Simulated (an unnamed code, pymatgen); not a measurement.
# What does Mg3As look like in a diffractometer?

Space group Pm-3m (no. 221), a = 4.3138 Å.

| site | atom | x | y | z |
| --- | --- | --- | --- | --- |
| 1a | As | 0 | 0 | 0 |
| 3c | Mg | 0 | 1/2 | 1/2 |

A made-up structure: cell and coordinates come from a r2SCAN relaxation of a made-up starting structure.

Predict the lines for Cu Kα1 X-rays, λ = 1.54056 Å, 10° to 90° (lines of intensity 1 or more), with isotropic B of 0.25 Å² (As) and 0.45 Å² (Mg).

```tsv
2θ (°)	d (Å)	I	hkl
20.572	4.3138	35.5	100
29.254	3.0503	29.7	110
36.032	2.4906	100.0	111
41.847	2.1569	48.4	200
47.066	1.9292	15.8	210
51.875	1.7611	11.8	211
60.669	1.5252	30.0	220
64.781	1.4379	7.5	221, 300
68.758	1.3641	5.0	310
72.630	1.3007	33.5	311
76.422	1.2453	9.5	222
80.154	1.1964	3.3	320
83.844	1.1529	6.0	321
```

The strongest lines are 111 at 36.03°, 200 at 41.85° and 100 at 20.57°. These are simulated lines (pymatgen; kinematic powder X-ray diffraction, neutral independent atoms without anomalous dispersion, Lorentz-polarisation factor of an unpolarised beam without monochromator).

Intensity goes as |F|² × multiplicity × Lorentz-polarisation factor, with F = Σ f exp(−B s²) × Σ exp 2πi(hx + ky + lz) over the elements, s = sin θ/λ (f in electrons):

| hkl | s (Å⁻¹) | As: f·T × phase sum | Mg: f·T × phase sum | abs F | m | LP | I |
| --- | --- | --- | --- | --- | --- | --- | --- |
| 111 | 0.201 | 25.96 × (1.00) | 8.57 × (3.00) | 51.7 | 8 | 18.2 | 100.0 |
| 311 | 0.384 | 19.43 × (1.00) | 6.02 × (3.00) | 37.5 | 24 | 3.9 | 33.5 |
| 200 | 0.232 | 24.71 × (1.00) | 8.10 × (3.00) | 49.0 | 6 | 13.1 | 48.4 |

For 111, |F| is 100 % of what all atoms in phase would give; for 311 it is 100 %.

Give the powder pattern for neutrons of λ = 1.909 Å, 2θ from 0° to 90° (lines of intensity 0.1 or more; no thermal factor).

```
2θ (°)   d (Å)      I       hkl
25.567  4.3138    0.6       100
36.471  3.0503    0.6       110
45.070  2.4906  100.0       111
52.532  2.1569   57.9       200
59.309  1.9292    0.5       210
65.639  1.7611    0.5       211
77.488  1.5252   66.6       220
83.181  1.4379    0.4  221, 300
88.807  1.3641    0.3       310
```

The strongest lines are 111 at 45.07°, 220 at 77.49° and 200 at 52.53°. Calculated with pymatgen: kinematic powder neutron diffraction, constant wavelength, bound coherent scattering lengths of natural elements, Lorentz factor 1/(sin² θ cos θ), nuclear scattering alone.

Intensity goes as |F|² × multiplicity × Lorentz factor, with F = Σ b exp(−B s²) × Σ exp 2πi(hx + ky + lz) over the elements, s = sin θ/λ (b in fm):

| hkl | s (Å⁻¹) | As: b·T × phase sum | Mg: b·T × phase sum | abs F | m | L | I |
| --- | --- | --- | --- | --- | --- | --- | --- |
| 111 | 0.201 | 6.58 × (1.00) | 5.38 × (3.00) | 22.7 | 8 | 7.4 | 100.0 |
| 100 | 0.116 | 6.58 × (1.00) | 5.38 × (-1.00) | 1.2 | 6 | 20.9 | 0.6 |
| 200 | 0.232 | 6.58 × (1.00) | 5.38 × (3.00) | 22.7 | 6 | 5.7 | 57.9 |

For 111, |F| is 100 % of what all atoms in phase would give; for 100 it is 5 %.

Scattering powers: As Z = 33, b = 6.58 fm and Mg Z = 12, b = 5.375 fm.

Wall times of the underlying runs (Mg3As), all on 4 threads of Intel Xeon Platinum 8488C (Sapphire Rapids), shared host:

| program | run | level | atoms | k-mesh | cutoff | wall time |
| --- | --- | --- | --- | --- | --- | --- |
| pymatgen | X-ray powder pattern | – | – | – | – | 1.7 s |
| pymatgen | neutron powder pattern | – | – | – | – | 1.7 s |
| unnamed code | cell relaxation | r2SCAN | 4 | 6×6×6 | 500 eV | 5.9 s |

[Logs are printed without paths, hosts, clocks, repeated set-up lines and the standing remarks that a program may print on its own settings, such as how far it seeks lower states.]

[A formula made up here can match a known compound.]
